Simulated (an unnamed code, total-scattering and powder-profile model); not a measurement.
# Cell from a noisy scan: Bi4Mo3

Simulated profile: kinematic lines, pseudo-Voigt shape with a Gaussian part from the instrument and a Lorentzian part 0.9λ/(D cos θ) + 4ε tan θ from the sample; no absorption or asymmetry.

Set-up: Cu Kα1 X-rays, λ = 1.5406 Å; 5° to 60° in steps of 0.013°; instrument width H² = U tan²θ + V tan θ + W with U = 0.00903, V = -0.00616, W = 0.0117 deg²; strongest peak 100000 counts, Poisson noise, background 1 % of it at low angle. The phase is pure Bi4Mo3. A made-up structure: cell and coordinates come from a r2SCAN relaxation of a made-up starting structure. Peaks picked from the smoothed scan:

```tsv
2θ (°)	height	FWHM (°)
5.228	22.3	0.114
10.464	6.1	0.117
15.727	1.7	0.124
21.019	34.7	0.129
26.363	1.2	0.140
30.941	3.8	0.211
31.561	4.8	0.112
32.010	19.4	0.141
33.189	100.0	0.145
33.906	4.7	0.127
35.581	19.1	0.148
36.527	4.8	0.144
37.232	1.4	0.146
38.612	4.2	0.149
39.740	23.4	0.154
42.168	2.1	0.136
42.788	17.5	0.152
43.449	31.5	0.161
46.151	7.5	0.166
47.573	2.2	0.167
54.653	21.4	0.181
56.828	1.1	0.190
59.207	7.5	0.190
```

Picked widths are read at half the prominence, so those of peaks with close neighbours or at the end of the range are artefacts.

Q: What cell do the peaks give, and how far can it be trusted?

On hexagonal axes (1/d² = 4(h² + hk + k²)/(3a²) + l²/c²) the peaks free of neighbours at other d are 5.228° = 003, 10.464° = 006, 21.019° = 0 0 12, 32.010° = 015, 33.189° = 107, 33.906° = 018, 35.581° = 1 0 10, 36.527° = 0 1 11, 38.612° = 1 0 13, 39.740° = 0 1 14, 42.168° = 1 0 16, 42.788° = 0 0 24, 43.449° = 0 1 17, 46.151° = 1 0 19, 47.573° = 0 1 20, 54.653° = 110, 59.207° = 1 1 12. Least squares on the picked positions gives a = 3.3559 Å, c = 50.6791 Å, r.m.s. 0.0020° in 2θ. The other picked peaks are weak, overlap or lie at the end of the range, and are left out of the fit.

The simulation used a = 3.3560 Å, c = 50.6797 Å in R-3m, with microstrain 0.001; 29 lines above 0.2 % of the strongest lie in the range and 23 maxima were picked. The fitted edges miss the true ones by up to 0.0006 Å.

All indices obey -h+k+l=3n, so the lattice is rhombohedrally centred (R). The space group sets no further condition on zones or rows. Absences alone leave R3, R-3, R32, R3m and R-3m; intensities must choose among them.

Measured cost: 5 min on 4 threads of Arm Neoverse V2, shared host (unnamed code, cell relaxation, r2SCAN, Bi4Mo3, 7 atoms, k-mesh 8×8×8, cutoff 500 eV).

[Logs are printed without paths, hosts, clocks, repeated set-up lines and the standing remarks that a program may print on its own settings, such as how far it seeks lower states.]

[A formula made up here can match a known compound.]
